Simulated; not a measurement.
Records of electronic-structure calculations.

```
Surface bands of Ni(110), 15 layers
1.0
     3.52000    0.00000    0.00000
     0.00000    2.48902    0.00000
     0.00000    0.00000   35.42311
Ni
15
Direct
  0.00000 0.00000 0.26018
  0.50000 0.50000 0.29022
  0.00000 0.00000 0.32609
  0.50000 0.50000 0.35947
  0.00000 0.00000 0.39460
  0.50000 0.50000 0.42973
  0.00000 0.00000 0.46487
  0.50000 0.50000 0.50000
  0.00000 0.00000 0.53513
  0.50000 0.50000 0.57027
  0.00000 0.00000 0.60540
  0.50000 0.50000 0.64053
  0.00000 0.00000 0.67391
  0.50000 0.50000 0.70978
  0.00000 0.00000 0.73982
# method: plane-wave DFT, PBEsol, built-in PAW
# program: unnamed code
# settings of one run: cutoff 420 eV, 12×16×1 k-mesh, Fermi-Dirac occupations, smearing width 0.05 eV, collinear spin, surface Ni(110), 15 layers, PAW set soft 2, starting moments on Ni, summing to 10.5 μB
# cost: 3 runs, 1.9 h in all on 4 threads of Arm Neoverse V1, shared host (the runs of this entry)
# notes: The run is spin-polarised, with a total moment of 9.70 μB a cell (absolute 10.99). The program’s warnings: xc potential rough in thin density. The in-plane lattice is held at a typed value, so part of the relaxation answers the strain against the functional’s own lattice constant. Image-potential states are missing at this level, since the potential falls off too fast in the vacuum.
# work function: 4.63 eV
# surface-weighted level nearest the Fermi level at S: -0.036 eV
# surface-weighted level nearest the Fermi level at Y: -0.766 eV
# surface-weighted level nearest the Fermi level at the zone centre: 0.409 eV
# surface-weighted level nearest the Fermi level at X: 0.0817 eV
```

[Logs are printed without paths, hosts, clocks, repeated set-up lines and the standing remarks that a program may print on its own settings, such as how far it seeks lower states.]

[Hosts, paths, dates, database ids (printed as entryN), source tags and the programs' standing remarks are cut or masked in the printed files.]

[Maps of the electrostatic potential energy from the program leave out the sawtooth potential of an applied field or a dipole correction, so their vacuum need not be flat; planar profiles and work functions include it.]
